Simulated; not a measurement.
Entries from a set of simulations; values are calculated unless marked as measured.

```
! title: The 2H-WSe2 bilayer (2H stacking) between two gates
! method: plane-wave DFT, PBE-D3(BJ), built-in PAW (set soft_1); PAW set soft_1 (and 3 further levels or steps)
! program: unnamed code
! settings of one run: cutoff 420 eV, 48×48×1 k-mesh, Fermi-Dirac occupations, smearing width 0.02585 eV, 2 layers, stack 2H-WSe2 bilayer (2H stacking), gates two, alike, added electrons 0, PAW set soft 1, distance from the layer to a gate 5 Å
! cost: 12 runs, 59 min in all on 4 threads of Arm Neoverse V1, shared host (the runs of this entry)
! notes: The program’s warnings: xc potential rough in thin density. Spin-orbit coupling is left out, which matters for the bands of elements this heavy.
! gap with uncharged gates: 1.27 eV
! gate voltage at 10×10¹³ holes per cm²: -4.35 V
! gate voltage at 10×10¹³ electrons per cm²: +4.14 V
! total capacitance near 8×10¹³ holes per cm²: 4.31 µF/cm²
CELL_PARAMETERS angstrom
3.28223 0.00000 0.00000
-1.64112 2.84250 0.00000
0.00000 0.00000 50.37138
ATOMIC_POSITIONS crystal
Se 0.33333 0.66667 0.40301
W 0.00000 0.00000 0.43646
Se 0.33333 0.66667 0.46990
Se 0.00000 0.00000 0.53010
W 0.33333 0.66667 0.56354
Se 0.00000 0.00000 0.59699
```

[Logs are printed without paths, hosts, clocks, repeated set-up lines and the standing remarks that a program may print on its own settings, such as how far it seeks lower states.]

[Hosts, paths, dates, database ids (printed as entryN), source tags and the programs' standing remarks are cut or masked in the printed files.]

[Maps of the electrostatic potential energy from the program leave out the sawtooth potential of an applied field or a dipole correction, so their vacuum need not be flat; planar profiles and work functions include it.]
